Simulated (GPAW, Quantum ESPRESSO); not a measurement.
## Core-hole calculation of the Ni K edge in Ni (Nickel, Fm-3m)

Aim: the Ni K edge of Ni (Nickel, Fm-3m) by two routes, a Lanczos recursion (XSpectra) and a sum over empty bands (GPAW), to see which features are robust.

Method: core-hole supercells, plane-wave PAW PBE (first program; GPAW 26.7.0 follows as the second), in Quantum ESPRESSO 7.5.

## (1) Set-up

The structure is cubic, space group Fm-3m (No. 225). Conventional cell: a = 3.524 Å, b = 3.524 Å, c = 3.524 Å, α = 90.00°, β = 90.00°, γ = 90.00°. Nearest to Ni lie 12 Ni at 2.49 Å.

## (2) The field without a hole (Quantum ESPRESSO)

The ground state comes first: it tells whether the system has a gap, which decides how the excited electron is treated.

The PAW data sets are made with ld1.x, with reconstruction data.

scf.in

```
&control
   calculation='scf', prefix='x', pseudo_dir='../pp', outdir='tmp', tprnfor=.true.
/
&system
   ibrav=0, nat=1, ntyp=1, nbnd=10
   ecutwfc=46, ecutrho=270
   occupations='smearing', smearing='mv', degauss=0.015
   nspin=2
   starting_magnetization(1)=0.20
/
&electrons
   conv_thr=1.0e-08, electron_maxstep=120
   mixing_beta=0.3, mixing_mode='local-TF'
/
ATOMIC_SPECIES
Ni3 1.0 Ni.pbe-n-kjpaw.UPF
CELL_PARAMETERS angstrom
  0.00000000 1.76193500 1.76193500
  1.76193500 0.00000000 1.76193500
  1.76193500 1.76193500 0.00000000
ATOMIC_POSITIONS crystal
Ni3  0.00000000 0.00000000 0.00000000
K_POINTS automatic
13 13 13 0 0 0
```

On the command line:

```bash
$ OMP_NUM_THREADS=1 mpirun --oversubscribe --bind-to none -np 4 pw.x -nk 4 -in scf.in > scf.out
```

Output:

```text
     [... banner and references ...]
using ibrav=0 with symmetry is DISCOURAGED, use correct ibrav instead

     G-vector sticks info
     --------------------

     Using Slab Decomposition

     bravais-lattice index     =            0
     lattice parameter (alat)  =       4.7087  a.u.
     unit-cell volume          =      73.8238 (a.u.)^3
     number of atoms/cell      =            1
     number of atomic types    =            1
     number of electrons       =        10.00
     number of Kohn-Sham states=           10
     kinetic-energy cutoff     =      46.0000  Ry
     charge density cutoff     =     270.0000  Ry
     scf convergence threshold =      1.0E-08
     mixing beta               =       0.3000
     number of iterations used =            8  local-TF  mixing
     Exchange-correlation= SLA  PW   PBX  PBC
                           (   1   4   3   4   0   0   0)

     celldm(1)=   4.708730  celldm(2)=   0.000000  celldm(3)=   0.000000
     celldm(4)=   0.000000  celldm(5)=   0.000000  celldm(6)=   0.000000

     crystal axes: (cart. coord. in units of alat)
               a(1) = (   0.000000   0.707107   0.707107 )
               a(2) = (   0.707107   0.000000   0.707107 )
               a(3) = (   0.707107   0.707107   0.000000 )

     reciprocal axes: (cart. coord. in units 2 pi/alat)
               b(1) = ( -0.707107  0.707107  0.707107 )
               b(2) = (  0.707107 -0.707107  0.707107 )
               b(3) = (  0.707107  0.707107 -0.707107 )

     PseudoPot. #1 for Ni:     Pseudo is Projector augmented-wave + core cor, Zval = 10.0

     atomic species   valence    mass     pseudopotential
     Ni3              10.00     1.00000     Ni( 1.00)

     Starting magnetic structure
     atomic species   magnetization
     Ni3             0.200

     48 Sym. Ops., with inversion, found

   Cartesian axes

     site n.     atom                  positions (alat units)
         1        Ni3    tau(   1) = (   0.0000000   0.0000000   0.0000000  )

     number of k points=    84  Marzari-Vanderbilt smearing, width (Ry)=  0.0150
                       cart. coord. in units 2pi/alat
        k(    1) = (   0.0000000   0.0000000   0.0000000), wk =   0.0004552
        k(    2) = (   0.0543928   0.0543928  -0.0543928), wk =   0.0036413
        k(    3) = (   0.1087857   0.1087857  -0.1087857), wk =   0.0036413
        k(    4) = (   0.1631785   0.1631785  -0.1631785), wk =   0.0036413
        k(    5) = (   0.2175713   0.2175713  -0.2175713), wk =   0.0036413
[...]
k(   82) = (  -0.0543928  -0.4895355   0.7071068), wk =   0.0109240
        k(   83) = (   0.0000000  -0.4351426   0.6527140), wk =   0.0109240
        k(   84) = (  -0.0543928  -0.3807498   0.7071068), wk =   0.0109240

     Dense  grid:     5577 G-vectors     FFT dimensions: (  25,  25,  25)

     Smooth grid:     3119 G-vectors     FFT dimensions: (  24,  24,  24)

     Generating pointlists ...
     new r_m :   0.4125 (alat units)  1.9424 (a.u.) for type    1

     Initial potential from superposition of free atoms

     starting charge       9.9997, renormalised to      10.0000
     Starting wfcs are    9 randomized atomic wfcs +    1 random wfcs
     Checking if some PAW data can be deallocated...

     per-process dynamical memory:    14.6 Mb

     Self-consistent Calculation

     iteration #  1     ecut=    46.00 Ry     beta= 0.30
     Davidson diagonalization with overlap
     ethr =  1.00E-02,  avg # of iterations =  4.9

     Threshold (ethr) on eigenvalues was too large:
     Diagonalizing with lowered threshold

     Davidson diagonalization with overlap
     ethr =  1.66E-04,  avg # of iterations =  2.8

     total energy              =    -185.69184265 Ry
     estimated scf accuracy    <       0.01665693 Ry

     total magnetization       =     0.92 Bohr mag/cell
     absolute magnetization    =     0.92 Bohr mag/cell

     iteration #  2     ecut=    46.00 Ry     beta= 0.30
     Davidson diagonalization with overlap
     ethr =  1.67E-04,  avg # of iterations =  1.1

     total energy              =    -185.70095963 Ry
     estimated scf accuracy    <       0.00934163 Ry

     total magnetization       =     0.87 Bohr mag/cell
     absolute magnetization    =     0.88 Bohr mag/cell

     iteration #  3     ecut=    46.00 Ry     beta= 0.30
     Davidson diagonalization with overlap
     ethr =  9.34E-05,  avg # of iterations =  1.4

     total energy              =    -185.70314471 Ry
     estimated scf accuracy    <       0.00111733 Ry

     total magnetization       =     0.67 Bohr mag/cell
     absolute magnetization    =     0.76 Bohr mag/cell

     iteration #  4     ecut=    46.00 Ry     beta= 0.30
     Davidson diagonalization with overlap
     ethr =  1.12E-05,  avg # of iterations =  2.5

     total energy              =    -185.70384931 Ry
     estimated scf accuracy    <       0.00035067 Ry

     total magnetization       =     0.64 Bohr mag/cell
     absolute magnetization    =     0.76 Bohr mag/cell

     iteration #  5     ecut=    46.00 Ry     beta= 0.30
[...]
total energy              =    -185.70385906 Ry
     estimated scf accuracy    <       0.00009772 Ry

     total magnetization       =     0.65 Bohr mag/cell
     absolute magnetization    =     0.75 Bohr mag/cell

     iteration #  6     ecut=    46.00 Ry     beta= 0.30
[...]
total energy              =    -185.70390221 Ry
     estimated scf accuracy    <       0.00004736 Ry

     total magnetization       =     0.64 Bohr mag/cell
     absolute magnetization    =     0.74 Bohr mag/cell

     iteration #  7     ecut=    46.00 Ry     beta= 0.30
[...]
total energy              =    -185.70390600 Ry
     estimated scf accuracy    <       0.00000333 Ry

     total magnetization       =     0.64 Bohr mag/cell
     absolute magnetization    =     0.74 Bohr mag/cell

     iteration #  8     ecut=    46.00 Ry     beta= 0.30
     Davidson diagonalization with overlap
     ethr =  3.33E-08,  avg # of iterations =  1.2

     total energy              =    -185.70390636 Ry
     estimated scf accuracy    <       0.00000026 Ry

     total magnetization       =     0.64 Bohr mag/cell
     absolute magnetization    =     0.73 Bohr mag/cell

     iteration #  9     ecut=    46.00 Ry     beta= 0.30
     Davidson diagonalization with overlap
     ethr =  2.59E-09,  avg # of iterations =  2.5

     total energy              =    -185.70390653 Ry
     estimated scf accuracy    <       0.00000032 Ry

     total magnetization       =     0.64 Bohr mag/cell
     absolute magnetization    =     0.73 Bohr mag/cell

     iteration # 10     ecut=    46.00 Ry     beta= 0.30
     Davidson diagonalization with overlap
     ethr =  2.59E-09,  avg # of iterations =  1.2

     Magnetic moment per site  (integrated on atomic sphere of radius R)
     atom   1 (R=0.412)  charge=  8.7089  magn=  0.6819

     End of self-consistent calculation

     Number of k-points >= 100: set verbosity='high' to print the bands.

     the Fermi energy is    13.6070 ev

!    total energy              =    -185.70390656 Ry
     total all-electron energy =     -3041.595612 Ry
     estimated scf accuracy    <          6.5E-09 Ry
     smearing contrib. (-TS)   =      -0.00027432 Ry
     internal energy E=F+TS    =    -185.70363223 Ry

     The total energy is F=E-TS. E is the sum of the following terms:
     one-electron contribution =     -10.36828172 Ry
     hartree contribution      =      20.32361776 Ry
     xc contribution           =     -41.74182263 Ry
     ewald contribution        =     -68.85056840 Ry
     one-center paw contrib.   =     -85.06657724 Ry

     total magnetization       =     0.64 Bohr mag/cell
     absolute magnetization    =     0.73 Bohr mag/cell

     convergence has been achieved in  10 iterations

     Forces acting on atoms (cartesian axes, Ry/au):

     atom    1 type  1   force =     0.00000000    0.00000000    0.00000000

     Total force =     0.000000     Total SCF correction =     0.000000

     XML data file, charge density, pseudopotentials, collected wavefunctions

=------------------------------------------------------------------------------=
   JOB DONE.
=------------------------------------------------------------------------------=
```

It took 4.8 s on 4 MPI ranks of Arm Neoverse V2, shared host; peak memory 0.06 GiB; 19 s of CPU time.

Absorbing atoms carry a label of their own (element plus a letter or digit), as the spectrum program needs them as separate species.

The mesh shows no gap, so the system is treated as a metal and the core electron is put at the Fermi level (neutral cell).

Site moments (μB): 0.68.

## (3) Spectrum without a core hole, Ni atom 1 (Quantum ESPRESSO)

This cheap baseline ignores the attraction of the hole: it shows the absorber's empty states as they are in the ground state.

The absorber has 12 Ni at 2.49 Å (cuboctahedral, site symmetry m-3m).

xspectra.in

```
&input_xspectra
   calculation='xanes_dipole', edge='K'
   prefix='x', outdir='tmp', xiabs=1, xe0=13.607
   xonly_plot=.false., x_save_file='xanes.sav'
   xniter=3000, xcheck_conv=20, xerror=0.005
   xcoordcrys=.false., xepsilon(1)=1, xepsilon(2)=0, xepsilon(3)=0
/
&plot
   xnepoint=230, xemin=-10, xemax=45, terminator=.true., cut_occ_states=.true.
   xgamma=0.72
/
&pseudos
   filecore='../Ni.wfc'
/
&cut_occ
   cut_desmooth=0.1, cut_stepl=0.05, cut_stepu=0.05, cut_ierror=1e-5
/
11 11 11 0 0 0
```

On the command line:

```bash
$ OMP_NUM_THREADS=1 mpirun --oversubscribe --bind-to none -np 4 xspectra.x -nk 4 -in xspectra.in > xspectra.out
```

Output:

```text
     [... banner and references ...]
Reading input_file

     calculation: xanes_dipole

     xepsilon  [cartesian coordinates]:   1.000000   0.000000   0.000000

     xonly_plot: FALSE
        => complete calculation: Lanczos + spectrum plot

     filecore (core-wavefunction file): ../Ni.wfc

     main plot parameters:
        cut_occ_states: TRUE
        gamma_mode:  constant
        -> using xgamma [eV]:  0.72
        xemin [eV]: -10.00
        xemax [eV]:  45.00
        xnepoint:  230
        xe0 [eV]:  13.607000 (energy zero read in input file)

[...]
Results of STEP 1 successfully written in x_save_file
     x_save_file name:
     ->  xanes.sav
     x_save_file version:  2

     ... End STEP 1 ...

     ... Begin STEP 2 ...

     The spectrum is calculated using the following parameters:
        xe0 [eV]:   13.6070
        the occupied states are elimintate from the spectrum
        xemin [eV]: -10.00
        xemax [eV]:  45.00
        xnepoint:  230
        constant broadening parameter [eV]:    0.720
        Core level energy [eV]:  -8333.
         (from electron binding energy of neutral atoms in X-ray data booklet)

     Cross-section successfully written in xanes.dat

     ... End STEP 2 ...

                                END JOB XSpectra
```

Wall time 17 s (4 MPI ranks); peak memory 0.19 GiB; 66 s of CPU time.

The Ni K spectrum, Ni atom 1, no core hole (energy from the energy zero of the input (xe0, at the border of filled and empty states); intensity scaled to a mean of 1 over the first 20 eV; the points at xe0, where the cut of filled states can leave a spike, are interpolated):

```tsv
E (eV)	intensity
-2.0	0.07
-1.0	0.11
0.0	0.24
1.0	0.41
2.0	0.54
3.0	0.61
4.0	0.62
5.0	0.58
6.0	0.54
7.0	0.72
8.0	0.74
9.0	0.72
10.0	0.93
11.0	0.96
12.0	1.10
13.0	1.27
14.0	1.53
15.0	1.66
16.0	1.68
17.0	1.64
18.0	1.54
19.0	1.39
20.0	1.40
21.0	1.19
22.0	1.42
23.0	1.59
24.0	1.81
25.0	2.14
26.0	1.68
27.0	1.53
28.0	1.55
29.0	1.86
30.0	1.78
31.0	1.19
32.0	1.34
```

Main maxima below 30 eV (height): 3.7 eV (0.62), 7.3 eV (0.76), 15.5 eV (1.72), 17.4 eV (1.70), 19.5 eV (1.51), 24.8 eV (2.20) and 29.4 eV (1.94). A K edge sees empty p states, which here mix into the lowest empty bands, so that weight starts at the zero.

## (4) Supercell without a hole, the energy reference (Quantum ESPRESSO)

The photon energy needs a difference of total energies, so the cell and mesh of the coming hole run are first run without a hole.

scf.in

```
&control
   calculation='scf', prefix='x', pseudo_dir='../pp', outdir='tmp', tprnfor=.true.
/
&system
   ibrav=0, nat=13, ntyp=1, nbnd=93
   ecutwfc=46, ecutrho=270
   occupations='smearing', smearing='mv', degauss=0.015
   nspin=2
   starting_magnetization(1)=0.20
/
&electrons
   conv_thr=1.3e-07, electron_maxstep=120
   mixing_beta=0.3, mixing_mode='local-TF'
/
ATOMIC_SPECIES
Ni 1.0 Ni.pbe-n-kjpaw.UPF
CELL_PARAMETERS angstrom
  -1.76193500 5.28580500 0.00000000
  0.00000000 -1.76193500 5.28580500
  5.28580500 0.00000000 -1.76193500
ATOMIC_POSITIONS crystal
Ni   0.00000000 0.00000000 0.00000000
Ni   0.38461538 0.15384615 0.46153846
Ni   0.15384615 0.46153846 0.38461538
Ni   0.46153846 0.38461538 0.15384615
Ni   0.76923077 0.30769231 0.92307692
Ni   0.53846154 0.61538462 0.84615385
Ni   0.30769231 0.92307692 0.76923077
Ni   0.84615385 0.53846154 0.61538462
Ni   0.61538462 0.84615385 0.53846154
Ni   0.92307692 0.76923077 0.30769231
Ni   0.07692308 0.23076923 0.69230769
Ni   0.69230769 0.07692308 0.23076923
Ni   0.23076923 0.69230769 0.07692308
K_POINTS automatic
5 5 5 0 0 0
```

On the command line:

```bash
$ OMP_NUM_THREADS=1 mpirun --oversubscribe --bind-to none -np 4 pw.x -nk 4 -in scf.in > scf.out
```

Output:

```text
     [... banner and references ...]
[banner, memory and clock lines left out]
NOTICE: Bravais lattice has wrong number ( 3) of symmetries - symmetries are disabled
     Found identity + (  0.3846  0.1538  0.4615) symmetry
     This is a supercell, fractional translations are disabled
     using ibrav=0 with symmetry is DISCOURAGED, use correct ibrav instead

     G-vector sticks info

[...]
atom    3 type  1   force =    -0.00000757   -0.00000569    0.00000237
[...]
atom   12 type  1   force =     0.00001152   -0.00000009   -0.00000891
     atom   13 type  1   force =     0.00001247   -0.00001008    0.00000007

     Total force =     0.000053     Total SCF correction =     0.000108
     SCF correction compared to forces is large: reduce conv_thr to get better values

     XML data file, charge density, pseudopotentials, collected wavefunctions
[key lines of the parts left out:]
!    total energy              =   -2414.14664769 Ry
total magnetization       =     8.25 Bohr mag/cell
the Fermi energy is    13.6054 ev
convergence has been achieved in  13 iterations
```

Run time: 8.4 min. Hardware: 4 MPI ranks; peak memory 0.45 GiB.

Reference energy: -537979.158 eV with the cores included.

## (5) The atom with a core hole (Quantum ESPRESSO)

The frozen core must hold the hole, so the absorber gets a data set of its own.

Ni.pbe-n-kjpaw-1sch.ld1.in

```
&input
   title='Ni', zed=28., rel=1, iswitch=3, dft='PBE',
   config='1s1 2s2 2p6 3s2 3p6 4s2 4p0 3d9'
/
&inputp
   file_pseudopw='Ni.pbe-n-kjpaw-1sch.UPF', author='',
   lpaw=.true.,
   pseudotype=3,
   lloc=-1,
   rcloc=2.1,
   which_augfun='PSQ',
   rmatch_augfun_nc=.true.,
   nlcc=.true.,
   new_core_ps=.true.,
   rcore=1.0,
   tm=.true.,
   zval=11,
   lgipaw_reconstruction=.true., use_paw_as_gipaw=.true.
/
6
4S  1  0  2.00  0.00  1.30  2.20  0.0
4S  1  0  0.00  6.30  1.30  2.20  0.0
4P  2  1  0.00  0.00  1.30  2.20  0.0
4P  2  1  0.00  6.50  1.30  2.20  0.0
3D  3  2  9.00  0.00  1.30  1.80  0.0
3D  3  2  0.00  -0.40  1.30  1.80  0.0
```

On the command line:

```bash
$ ld1.x < Ni.pbe-n-kjpaw-1sch.ld1.in > Ni.pbe-n-kjpaw-1sch.ld1.out
```

Output:

```text
     [... banner and references ...]
PAW data will be used for GIPAW calculation
     --------------------------- All-electron run ----------------------------

     Ni
     scalar relativistic calculation

     atomic number is 28.00
     dft =PBE   lsd =0 sic =0 latt =0  beta=0.20 tr2=1.0E-14
     Exchange-correlation= PBE
                           (   1   4   3   4   0   0   0)
     mesh =1195 r(mesh) =  98.77016 a.u. xmin = -7.00 dx = 0.01250
     1 Ry =  13.60569312 eV, c = 137.03599908

     n l     nl                  e(Ry)          e(Ha)          e(eV)
     1 0     1S 1( 1.00)      -626.8489      -313.4245     -8528.7138
     2 0     2S 1( 2.00)       -76.7111       -38.3556     -1043.7084
     2 1     2P 1( 6.00)       -67.6496       -33.8248      -920.4191
[...]
final scf error:  4.6E-15 reached in  37 iterations

     Etot =   -2426.611978 Ry,   -1213.305989 Ha,  -33015.737905 eV

     Ekin =    2454.579091 Ry,    1227.289546 Ha,   33396.249861 eV
     Encl =   -5985.662757 Ry,   -2992.831378 Ha,  -81439.090607 eV
     Eh   =    1215.480340 Ry,     607.740170 Ha,   16537.452501 eV
     Exc  =    -111.008652 Ry,     -55.504326 Ha,   -1510.349659 eV

     normalization and overlap integrals

     s(1S/1S) =  1.000000  <r> =   0.0535  <r2> =    0.0038  r(max) =   0.0353
     s(1S/2S) = -0.003871
     s(1S/3S) = -0.001434
     s(1S/4S) = -0.000340
     s(2S/2S) =  1.000000  <r> =   0.2386  <r2> =    0.0671  r(max) =   0.2004
[...]
s(2P/2P) =  1.000000  <r> =   0.2071  <r2> =    0.0526  r(max) =   0.1581
     s(2P/3P) = -0.000682
     s(2P/4P) = -0.000097
     s(3S/3S) =  1.000000  <r> =   0.7188  <r2> =    0.5971  r(max) =   0.6174
[...]
Ekin =    2454.579091 Ry,    1227.289546 Ha,   33396.249861 eV
     Encl =   -5985.662757 Ry,   -2992.831378 Ha,  -81439.090607 eV
     Eh   =    1215.480340 Ry,     607.740170 Ha,   16537.452501 eV
     Exc  =    -111.008652 Ry,     -55.504326 Ha,   -1510.349659 eV

     normalization and overlap integrals

[...]
s(2S/4S) = -0.000196
     s(2P/2P) =  1.000000  <r> =   0.2071  <r2> =    0.0526  r(max) =   0.1581
     s(2P/3P) = -0.000682
     s(2P/4P) = -0.000097
     s(3S/3S) =  1.000000  <r> =   0.7188  <r2> =    0.5971  r(max) =   0.6174
     s(3S/4S) = -0.000114
     s(3P/3P) =  1.000000  <r> =   0.7462  <r2> =    0.6579  r(max) =   0.6174
     s(3P/4P) = -0.000060
     s(4S/4S) =  1.000000  <r> =   2.7694  <r2> =    9.0019  r(max) =   2.2096
     s(4P/4P) =  1.000000  <r> =   4.3335  <r2> =   23.0210  r(max) =   3.1355
     s(3D/3D) =  1.000000  <r> =   0.9523  <r2> =    1.2318  r(max) =   0.5947

     ------------------------ End of All-electron run ------------------------

     ---------------------- Testing the pseudopotential ----------------------

     Ni
     scalar relativistic calculation

     atomic number is 28.00   valence charge is 11.00
     dft = SLA  PW   PBX  PBC   lsd =0 sic =0 latt =0  beta=0.20 tr2=1.0E-14
     mesh =1195 r(mesh) =  98.77016 xmin = -7.00 dx = 0.01250

     n l     nl             e AE (Ry)        e PS (Ry)    De AE-PS (Ry)
[...]
2 1     4P   1( 0.00)       -0.08983       -0.08983        0.00000
     3 2     3D   1( 9.00)       -0.72265       -0.72265        0.00000

     eps = 1.2E-15  iter =  4

     Etot =   -2426.611978 Ry,   -1213.305989 Ha,  -33015.737905 eV
     Etotps =  -189.260565 Ry,     -94.630282 Ha,   -2575.021163 eV

     Ekin =     186.443834 Ry,      93.221917 Ha,    2536.697585 eV
     Encl =    -361.683878 Ry,    -180.841939 Ha,   -4920.959849 eV
     Ehrt =      96.988127 Ry,      48.494063 Ha,    1319.590689 eV
     Ecxc =    -111.008647 Ry,     -55.504324 Ha,   -1510.349588 eV
     (Ecc =     -21.351145 Ry,     -10.675573 Ha,    -290.497131 eV)

     ---------------------- End of pseudopotential test ----------------------
```

It took 0.75 s on 1 MPI rank; peak memory 0.12 GiB.

Removing the core electron and adding it to the valence shell costs the free atom 8360.2 eV.

(Part 1 of 4 ends here.)

[Banner, clock and machine lines of the logs are left out without a mark of their own.]

[Logs are printed without paths, hosts, clocks, repeated set-up lines and the standing remarks that a program may print on its own settings, such as how far it seeks lower states.]

[Hosts, paths, dates, database ids (printed as entryN), source tags and the programs' standing remarks are cut or masked in the printed files.]

[Lists of maxima count a maximum above −3 eV only where it reaches 4 % of the highest in the window and stands out from its surroundings by 2 % of it (1.5 % where it reaches 55 %); shoulders and weaker maxima are passed over, and of the rest the first, up to two pre-edge ones and the few strongest are named.]
